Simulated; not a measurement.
# Calculated records

```xyz
5
Lattice="4.358 0.000 0.000 -2.179 3.775 0.000 0.000 0.000 7.501" Properties=species:S:1:pos:R:3 pbc="T T T" subject="BaMg2AsP (built on the sites of a database entry of BaMg2P2): relaxing the cell for a phonon run" method="DFT LDA, scalar-relativistic, plane waves, PAW" program="unnamed code" settings_of_one_run="cutoff 420 eV, 6×6×4 k-mesh, fixed occupations" cost="3 runs, 8 s in all on 8 threads of Intel Xeon 6975P-C (Granite Rapids), shared host (the runs of this entry)" notes="The structure was built from a prototype and need not be the compound’s stable phase. Spin-orbit coupling is left out, which can matter for the heavy elements here. The starting cell was built on a prototype and not taken from a measurement, so the phase need not exist." space_group_after_relaxation_within_0p01_a="P3m1" lattice_constant_a="4.358 Å" lattice_constant_b="4.358 Å" lattice_constant_c="7.501 Å" volume_per_atom="24.7 Å³" gap_on_the_k_mesh="0.997 eV"
Ba    0.000    0.000    0.033
Mg    2.179    1.258    2.793
Mg    0.000    2.516    4.653
As    2.179    1.258    5.473
P     0.000    2.516    2.050
```

[Logs are printed without paths, hosts, clocks, repeated set-up lines and the standing remarks that a program may print on its own settings, such as how far it seeks lower states.]

[Hosts, paths, dates, database ids (printed as entryN), source tags and the programs' standing remarks are cut or masked in the printed files.]
